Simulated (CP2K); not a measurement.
## Near-edge X-ray absorption of fluoroform by TDDFT

Aim: the absorption lines of gas-phase fluoroform (C K and F K edges), atom by atom, and how they depend on functional, basis and the core-level correction.

Method: linear-response TDDFT with core-valence separation, all-electron GAPW, in CP2K 2026.2.

## (1) Starting point

Bond lengths: F1–C2 1.350 Å, C2–F3 1.350 Å, C2–F4 1.350 Å, C2–H5 1.093 Å. Angles: F1–C2–F3 107.9°, F1–C2–F4 107.9°, F1–C2–H5 111.0°, F3–C2–F4 107.9°, F3–C2–H5 111.0°, F4–C2–H5 111.0°.

## (2) Relaxing the start structure

The start structure is a rough guess, built from the bonding pattern.

run.inp reads:

```
&GLOBAL
  PROJECT mol
  RUN_TYPE GEO_OPT
  PRINT_LEVEL LOW
  PREFERRED_DIAG_LIBRARY SCALAPACK
&END GLOBAL
&MOTION
  &GEO_OPT
    OPTIMIZER BFGS
    MAX_ITER 60
    MAX_FORCE 6.0E-4
    MAX_DR 6.0E-3
    RMS_DR 3.0E-3
  &END GEO_OPT
&END MOTION
&FORCE_EVAL
  &DFT
    BASIS_SET_FILE_NAME BASIS_MOLOPT_UZH
    POTENTIAL_FILE_NAME POTENTIAL_UZH
    CHARGE 0
    &MGRID
      CUTOFF 320
      REL_CUTOFF 40
    &END MGRID
    &SCF
      EPS_SCF 1.0E-6
      MAX_SCF 60
    &END SCF
    &XC
      &XC_FUNCTIONAL PBE
      &END XC_FUNCTIONAL
    &END XC
  &END DFT
  &SUBSYS
    &CELL
      ABC 10 10 10
      PERIODIC XYZ
    &END CELL
    &TOPOLOGY
      &CENTER_COORDINATES
      &END CENTER_COORDINATES
    &END TOPOLOGY
    &COORD
      F     1.106300   -0.619900   -0.387700
      C     0.001500    0.005700    0.071500
      F    -1.074600   -0.700900   -0.335200
      F    -0.057700    1.222900   -0.509400
      H     0.024500    0.092100    1.160700
    &END COORD
    &KIND F
      BASIS_SET TZV2P-MOLOPT-PBE-GTH-q7
      POTENTIAL GTH-PBE-q7
    &END KIND
    &KIND C
      BASIS_SET TZV2P-MOLOPT-PBE-GTH-q4
      POTENTIAL GTH-PBE-q4
    &END KIND
    &KIND H
      BASIS_SET TZV2P-MOLOPT-PBE-GTH-q1
      POTENTIAL GTH-PBE-q1
    &END KIND
  &END SUBSYS
&END FORCE_EVAL
```

Run with:

```console
$ OMP_NUM_THREADS=2 cp2k.psmp -i run.inp -o run.out
```

Numbers of over 12 decimals in the logs are rounded to 6 here.

Log:

```text
 [... set-up and first SCF ...]
    12 DIIS/Diag.  0.19E-05    0.3     0.00000079       -79.0212314948 -1.17E-11
  *** SCF run converged in    12 steps ***
  Electronic density on regular grids:        -26.0000004885       -0.0000004885
  Core density on regular grids:               25.9999999994       -0.0000000006
  Total charge density on r-space grids:       -0.0000004891
  Total charge density g-space grids:          -0.0000004891
  Overlap energy of the core charge distribution:               3.04208e-07
[...]
Total charge density on r-space grids:       -0.0000004689
  Total charge density g-space grids:          -0.0000004689
  Overlap energy of the core charge distribution:               2.60075e-07
  Self energy of the core charge distribution:               -207.797857
  Core Hamiltonian energy:                                     58.915061
  Hartree energy:                                              85.911163
  Exchange-correlation energy:                                -16.050868
  Total energy:                                               -79.022501
 ENERGY| Total FORCE_EVAL ( QS ) energy [hartree]            -79.022501
```

Elapsed: 56 s, on 2 threads of Arm Neoverse V2, shared host; peak memory 0.58 GiB; 1.7 min of CPU time.

The optimisation converged. Bond lengths (Å): F1–C2 1.361, C2–F3 1.361, C2–F4 1.360, C–H 1.099.

## (3) C K edge, PBEh(45%), aug-cc-pVTZ

One atom of each bonding pattern is excited: C2 (bonded to 3 F and H).

run.inp reads:

```
&GLOBAL
  PROJECT mol
  RUN_TYPE ENERGY
  PRINT_LEVEL LOW
  PREFERRED_DIAG_LIBRARY SCALAPACK
&END GLOBAL
&FORCE_EVAL
  &DFT
    BASIS_SET_FILE_NAME EMSL_BASIS_SETS
    POTENTIAL_FILE_NAME POTENTIAL
    AUTO_BASIS RI_XAS MEDIUM
    CHARGE 0
    &MGRID
      CUTOFF 300
      REL_CUTOFF 50
      NGRIDS 5
    &END MGRID
    &QS
      METHOD GAPW
    &END QS
    &POISSON
      PERIODIC NONE
      PSOLVER WAVELET
    &END POISSON
    &SCF
      SCF_GUESS ATOMIC
      EPS_SCF 1.0E-07
      MAX_SCF 60
    &END SCF
    &XC
      &XC_FUNCTIONAL
        &HYB_GGA_XC_PBEH
          _BETA 0.45
        &END HYB_GGA_XC_PBEH
      &END XC_FUNCTIONAL
      &HF
        FRACTION 0.45
        &MEMORY
          MAX_MEMORY 3000
        &END MEMORY
      &END HF
    &END XC
    &XAS_TDP
      &DONOR_STATES
        DEFINE_EXCITED BY_INDEX
        ATOM_LIST 2
        STATE_TYPES 1s
        N_SEARCH 4
        LOCALIZE
      &END DONOR_STATES
      TAMM_DANCOFF T
      N_EXCITED 30
      GRID C 150 200
      &KERNEL
        RI_REGION 3
        &XC_FUNCTIONAL
          &HYB_GGA_XC_PBEH
            _BETA 0.45
          &END HYB_GGA_XC_PBEH
        &END XC_FUNCTIONAL
        &EXACT_EXCHANGE
          FRACTION 0.45
        &END EXACT_EXCHANGE
      &END KERNEL
    &END XAS_TDP
    &LOCALIZE
    &END LOCALIZE
  &END DFT
  &SUBSYS
    &CELL
      ABC 11 11 11
      PERIODIC NONE
    &END CELL
    &TOPOLOGY
      &CENTER_COORDINATES
      &END CENTER_COORDINATES
    &END TOPOLOGY
    &COORD
      F     1.090207   -0.688799   -0.360835
      C    -0.000289    0.004090    0.066089
      F    -1.120681   -0.640518   -0.359503
      F     0.029144    1.236903   -0.507137
      H     0.001619    0.088324    1.161387
    &END COORD
    &KIND F
      BASIS_SET aug-cc-pVTZ
      POTENTIAL ALL
    &END KIND
    &KIND C
      BASIS_SET aug-cc-pVTZ
      POTENTIAL ALL
    &END KIND
    &KIND H
      BASIS_SET aug-cc-pVTZ
      POTENTIAL ALL
    &END KIND
  &END SUBSYS
&END FORCE_EVAL
```

Log:

```text
[banner, memory and clock lines left out]
 [... set-up lines ...]
 [... banner ...]
 TOTAL NUMBERS AND MAXIMUM NUMBERS
  Total number of            - Atomic kinds:                                   3
                             - Atoms:                                          5
                             - Shell sets:                                    61
                             - Shells:                                        65
                             - Primitive Cartesian functions:                 99
                             - Cartesian basis functions:                    245
                             - Spherical basis functions:                    207
  Maximum angular momentum of the orbital basis functions:                     3
 SCF PARAMETERS         Density guess:                                    ATOMIC
                        max_scf:                                              60
                        max_scf_history:                                       0
                        max_diis:                                              4
                        eps_scf:                                        1.00E-07
                        eps_scf_history:                                0.00E+00
                        eps_diis:                                       1.00E-01
                        eps_eigval:                                     1.00E-05
                        level_shift [a.u.]:                             0.000000
                        Mixing method:                           DIRECT_P_MIXING
                        No outer SCF
 Extrapolation method: initial_guess
 Number of electrons:                                                         34
 Number of occupied orbitals:                                                 17
 Number of molecular orbitals:                                                17
 Number of orbital functions:                                                207
 Number of independent orbital functions:                                    207
 SCF WAVEFUNCTION OPTIMIZATION
  Step     Update method      Time    Convergence         Total energy    Change
     1 P_Mix/Diag. 0.40E+00   13.0     0.26034025      -338.5561815426 -3.39E+02
     2 P_Mix/Diag. 0.40E+00    1.8     0.15108374      -338.2769164253  2.79E-01
     3 P_Mix/Diag. 0.40E+00    1.8     0.10767935      -338.1570974763  1.20E-01
     4 P_Mix/Diag. 0.40E+00    1.8     0.07577014      -338.1041977714  5.29E-02
     5 DIIS/Diag.  0.83E-02    1.8     0.06385757      -338.0795599320  2.46E-02
     6 DIIS/Diag.  0.23E-02    1.8     0.00208030      -338.0532711723  2.63E-02
     7 DIIS/Diag.  0.56E-02    1.8     0.00338859      -338.0532103846  6.08E-05
     8 DIIS/Diag.  0.44E-03    1.8     0.00013536      -338.0532852829 -7.49E-05
     9 DIIS/Diag.  0.15E-03    1.8     0.00013965      -338.0532855455 -2.63E-07
    10 DIIS/Diag.  0.13E-04    1.8     0.00000416      -338.0532855863 -4.08E-08
    11 DIIS/Diag.  0.60E-05    1.8     0.00000129      -338.0532855867 -4.71E-10
    12 DIIS/Diag.  0.24E-05    1.8     0.00000048      -338.0532855868 -1.71E-11
    13 DIIS/Diag.  0.16E-05    1.8     0.00000015      -338.0532855868 -3.18E-12
    14 DIIS/Diag.  0.16E-06    1.8     0.00000003      -338.0532855868 -1.19E-12
  *** SCF run converged in    14 steps ***
  Electronic density on regular grids:        -25.7525680512        8.2474319488
  Core density on regular grids:               34.0000000000        0.0000000000
  Hard and soft densities (Lebedev):         -143.9944102605     -135.7469779036
  Total Rho_soft + Rho1_hard - Rho1_soft      -34.0000004081
  Total charge density (r-space):              -0.0000004081
  Total Rho_soft + Rho0_soft (g-space):        -0.0000004643
  Overlap energy of the core charge distribution:               7.29932e-07
  Self energy of the core charge distribution:               -344.213390
  Core Hamiltonian energy:                                    -21.058289
  Hartree energy:                                              83.906895
  Exchange-correlation energy:                                 -9.052078
  Hartree-Fock Exchange energy:                               -16.058207
  GAPW| Exc from hard and soft atomic rho1:                   -11.735848
  GAPW| local Eh = 1 center integrals:                        -19.842370
  Total energy:                                              -338.053286
  !===========================================================================!
  !                              XAS TDP                                      !
  !    Starting TDDFPT driven X-rays absorption spectroscopy calculations     !
  !===========================================================================!
  # Create and initialize the XAS_TDP environment
 LOCALIZE| The spread relative to a set of orbitals is computed
 LOCALIZE| Orbitals to be localized: Those with index between          1 and        4
 LOCALIZE| Spread defined by the Berry phase operator
 LOCALIZE| Optimal unitary transformation generated by Jacobi algorithm
  XAS_TDP| Reference calculation: Restricted Closed-Shell Kohn-Sham
  XAS_TDP| Tamm-Dancoff Approximation (TDA): On
  XAS_TDP| Transition Dipole Representation: VELOCITY
  XAS_TDP| EPS_PGF_XAS: 1.0E-05 (= EPS_PGF_ORB)
  XAS_TDP| EPS_FILTER: 1.0E-10
  XAS_TDP| Radial Grid(s) Info: Kind,  na,  nr
                                   C, 150, 200
  XAS_TDP| RI Region's Radius:  3.00 Ang
  XAS_TDP| XC Kernel Functional(s) used for the kernel:
 [... set-up lines ...]
  XAS_TDP| Exact Exchange Kernel: Yes
  EXACT_EXCHANGE| Scale: 0.450
  EXACT_EXCHANGE| Potential : Coulomb
  EXACT_EXCHANGE| EPS_SCREENING: 1.0E-08
  XAS_TDP| Overlap matrix occupation:  1.00
  # Localizing core orbitals for better identification
    Spread Functional     sum_in -w_i ln(|z_in|^2)    sum_in w_i(1-|z_in|^2)
                          sum_in w_i(1-|z_in|^2)/n
    Initial Spread (Berry) :                 0.3078209019        0.3074219070
                                             0.0768554768
    Localization by iterative Jacobi rotation
    Localization  for spin   1 converged in      2 iterations
    Spread Functional     sum_in -w_i ln(|z_in|^2)    sum_in w_i(1-|z_in|^2)
                          sum_in w_i(1-|z_in|^2)/n
    Total Spread (Berry) :                   0.2238595001        0.2236324651
                                             0.0559081163
  # Diagonalize localized MOs wrt the KS matrix in the subspace of each excited
    atom for better donor state identification.
  # Assign the relevant subset of the    4  lowest energy MOs to excited atoms
                    Associated    Associated        Distance to   MO spread (Ang^2)
  Spin  MO index    atom index     atom kind    MO center (Ang)   -w_i ln(|z_ij|^2)
     1         4             2             C          1.953E-04           2.754E-02
  # Integrating the xc kernel on the atomic grids ...
      Excited atom, natoms in RI_REGION:
                 2                    5
  # Computing the RI 3-center Coulomb integrals ...
  # Computing the RI 3-center Exchange integrals for batch    1(/   1) of 1 atoms of kind: C
  # Start of calculations for donor state of type 1s for atom   2 of kind C
    The following localized MO(s) have been associated with the donor state(s)
    based on the overlap with the components of a minimal STO basis:
                                             Spin   MO index     overlap(sum)
                                                1          4          1.00211
    The next best overlap for spin 1 is 0.00000 for MO with index    1
    Mulliken population analysis retricted to the associated MO(s) yields:
                                                  Spin  MO index     charge
                                                     1         4      1.003
    Calculations done:
    First singlet XAS excitation energy (eV):                289.749235
  !===========================================================================!
  !     End of TDDFPT driven X-rays absorption spectroscopy calculations      !
  !===========================================================================!
 ENERGY| Total FORCE_EVAL ( QS ) energy [hartree]           -338.053286
```

Elapsed: 42 s, on 2 threads; peak memory 2.3 GiB.

207 basis functions. The leading line of an atom is its first one with 35 % of the strongest within 2.5 eV of its lowest line over the strength cut. The first lines with a strength over 0.0015, states within 0.01 eV together:

| atom | energy (eV) | states | strength, one atom |
| --- | --- | --- | --- |
| C2 (bonded to 3 F and H) | 289.75 | 1 | 0.0828 |
|  | 289.78 | 1 | 0.0828 |
|  | 290.16 | 1 | 0.0439 |
|  | 291.82 | 1 | 0.0051 |
|  | 292.57 | 1 | 0.0272 |
|  | 292.70 | 2 | 0.0218 |
|  | 294.76 | 1 | 0.0064 |

On this uncorrected scale the thresholds (GW2X ionisation energy less its shift, from the run below) lie at C2 293.0 eV; lines above them are discretised continuum.

Broadened with Gaussians of full width 0.5 eV, alike atoms added (oscillator strength per eV; rows of zeros left out):

| E (eV) | sum |
| --- | --- |
| 289.25 | 0.017 |
| 289.50 | 0.143 |
| 289.75 | 0.322 |
| 290.00 | 0.232 |
| 290.25 | 0.099 |
| 290.50 | 0.024 |
| 290.75 | 0.002 |
| 291.50 | 0.003 |
| 291.75 | 0.009 |
| 292.00 | 0.008 |
| 292.25 | 0.022 |
| 292.50 | 0.074 |
| 292.75 | 0.076 |
| 293.00 | 0.022 |
| 293.25 | 0.002 |
| 294.25 | 0.001 |
| 294.50 | 0.008 |
| 294.75 | 0.022 |
| 295.00 | 0.017 |
| 295.25 | 0.004 |
| 296.00 | 0.002 |
| 296.25 | 0.003 |
| 296.50 | 0.002 |
| 296.75 | 0.004 |
| 297.00 | 0.024 |
| 297.25 | 0.036 |
| 297.50 | 0.018 |
| 297.75 | 0.012 |
| 298.00 | 0.014 |
| 298.25 | 0.005 |
| 299.00 | 0.001 |
| 299.25 | 0.008 |
| 299.50 | 0.016 |
| 299.75 | 0.009 |
| 300.00 | 0.001 |
| 301.00 | 0.003 |
| 301.25 | 0.009 |
| 301.50 | 0.007 |
| 301.75 | 0.001 |
| 302.25 | 0.004 |
| 302.50 | 0.009 |
| 302.75 | 0.006 |
| 303.00 | 0.002 |
| 303.25 | 0.004 |

## (4) GW2X correction, C K edge

Changed: GW2X switched on. The orbitals of the earlier run with this functional and basis are copied in, so most of the SCF is skipped.

Edit run.inp of step 3 so:

```diff
@@ -25,3 +25,3 @@
     &SCF
-      SCF_GUESS ATOMIC
+      SCF_GUESS RESTART
       EPS_SCF 1.0E-07
@@ -64,2 +64,4 @@
       &END KERNEL
+      &GW2X
+      &END GW2X
     &END XAS_TDP
```

Log:

```text
 [... SCF ...]
 Total energy:                                              -338.053286
 [...]
  # Start of calculations for donor state of type 1s for atom   2 of kind C
    The following localized MO(s) have been associated with the donor state(s)
    based on the overlap with the components of a minimal STO basis:
                                             Spin   MO index     overlap(sum)
                                                1          4          1.00211
    The next best overlap for spin 1 is 0.00000 for MO with index    1
    Mulliken population analysis retricted to the associated MO(s) yields:
                                                  Spin  MO index     charge
                                                     1         4      1.003
    - GW2X correction for donor MO with spin  1 and MO index    4:
                             iteration                convergence (eV)
                                     1                       11.485262
                                     2                        0.420427
                                     3                        0.550999
                                     4                        0.151904
                                     5                        0.005305
      Final GW2X shift for this donor MO (eV):   6.435800
    Calculations done:
    First singlet XAS excitation energy (eV):                296.185037
    Ionization potentials for XPS (GW2X):                    299.452408
  !===========================================================================!
  !     End of TDDFPT driven X-rays absorption spectroscopy calculations      !
  !===========================================================================!
 ENERGY| Total FORCE_EVAL ( QS ) energy [hartree]           -336.892057
```

Run time: 21 s. Hardware: 2 threads; peak memory 2.5 GiB.

The closing ENERGY line (-336.892 Ha) differs from the SCF total energy (-338.053 Ha); it is printed after the GW2X step and isn't used here.

Against PBEh(45%) in aug-cc-pVTZ, the leading line moves by +6.44 eV, to 296.19 eV.

| atom | GW2X shift (eV) | core ionisation energy (eV) | leading line (eV) | term value (eV) |
| --- | --- | --- | --- | --- |
| C2 | 6.44 | 299.45 | 296.19 | 3.26 |

## (5) F K edge, PBEh(45%), aug-cc-pVTZ

One atom of each bonding pattern is excited: F1 (bonded to C), counted 3 times.

Edit run.inp of step 4 so:

```diff
@@ -45,3 +45,3 @@
         DEFINE_EXCITED BY_INDEX
-        ATOM_LIST 2
+        ATOM_LIST 1
         STATE_TYPES 1s
@@ -52,3 +52,3 @@
       N_EXCITED 30
-      GRID C 150 200
+      GRID F 150 200
       &KERNEL
@@ -64,4 +64,2 @@
       &END KERNEL
-      &GW2X
-      &END GW2X
     &END XAS_TDP
```

Log:

```text
 [... SCF ...]
 Total energy:                                              -338.053286
 [...]
  # Start of calculations for donor state of type 1s for atom   1 of kind F
    The following localized MO(s) have been associated with the donor state(s)
    based on the overlap with the components of a minimal STO basis:
                                             Spin   MO index     overlap(sum)
                                                1          2          0.99896
    The next best overlap for spin 1 is 0.00000 for MO with index    1
    Mulliken population analysis retricted to the associated MO(s) yields:
                                                  Spin  MO index     charge
                                                     1         2      0.999
    Calculations done:
    First singlet XAS excitation energy (eV):                684.099544
  !===========================================================================!
  !     End of TDDFPT driven X-rays absorption spectroscopy calculations      !
  !===========================================================================!
 ENERGY| Total FORCE_EVAL ( QS ) energy [hartree]           -338.053286
```

Wall time 19 s (2 threads); peak memory 2.3 GiB.

207 basis functions. The leading line of an atom is its first one with 35 % of the strongest within 2.5 eV of its lowest line over the strength cut. The first lines with a strength over 0.0015, states within 0.01 eV together:

| atom | energy (eV) | states | strength, one atom |
| --- | --- | --- | --- |
| F1 (bonded to C), 3 alike | 684.10 | 1 | 0.0333 |
|  | 684.80 | 1 | 0.0041 |
|  | 685.45 | 1 | 0.0079 |
|  | 685.77 | 1 | 0.0040 |
|  | 686.03 | 1 | 0.0113 |
|  | 688.07 | 1 | 0.0046 |
|  | 688.32 | 1 | 0.0035 |

On this uncorrected scale the thresholds (GW2X ionisation energy less its shift, from the run below) lie at F1 686.6 eV; lines above them are discretised continuum.

Broadened with Gaussians of full width 0.5 eV, alike atoms added (oscillator strength per eV; rows of zeros left out):

| E (eV) | sum |
| --- | --- |
| 683.50 | 0.003 |
| 683.75 | 0.048 |
| 684.00 | 0.168 |
| 684.25 | 0.147 |
| 684.50 | 0.040 |
| 684.75 | 0.024 |
| 685.00 | 0.020 |
| 685.25 | 0.032 |
| 685.50 | 0.056 |
| 685.75 | 0.066 |
| 686.00 | 0.077 |
| 686.25 | 0.039 |
| 686.50 | 0.005 |
| 687.00 | 0.002 |
| 687.25 | 0.011 |
| 687.50 | 0.014 |
| 687.75 | 0.013 |
| 688.00 | 0.036 |
| 688.25 | 0.067 |
| 688.50 | 0.065 |
| 688.75 | 0.023 |
| 689.00 | 0.008 |
| 689.25 | 0.005 |
| 689.50 | 0.001 |
| 689.75 | 0.002 |
| 690.00 | 0.004 |
| 690.25 | 0.002 |
| 690.50 | 0.004 |
| 690.75 | 0.018 |
| 691.00 | 0.025 |
| 691.25 | 0.016 |
| 691.50 | 0.008 |
| 691.75 | 0.009 |
| 692.00 | 0.008 |
| 692.25 | 0.004 |
| 692.50 | 0.003 |
| 692.75 | 0.003 |
| 693.00 | 0.002 |
| 693.25 | 0.003 |
| 693.50 | 0.002 |
| 693.75 | 0.001 |
| 694.00 | 0.002 |
| 694.25 | 0.007 |
| 694.50 | 0.010 |
| 694.75 | 0.011 |
| 695.00 | 0.008 |
| 695.25 | 0.004 |
| 695.50 | 0.003 |
| 695.75 | 0.016 |
| 696.00 | 0.060 |
| 696.25 | 0.062 |
| 696.50 | 0.016 |
| 696.75 | 0.001 |
| 697.75 | 0.002 |
| 698.00 | 0.005 |

[end of part 1 of 3]

[Banner, clock and machine lines of the logs are left out without a mark of their own.]

[Logs are printed without paths, hosts, clocks, repeated set-up lines and the standing remarks that a program may print on its own settings, such as how far it seeks lower states.]

[Hosts, paths, dates, database ids (printed as entryN), source tags and the programs' standing remarks are cut or masked in the printed files.]
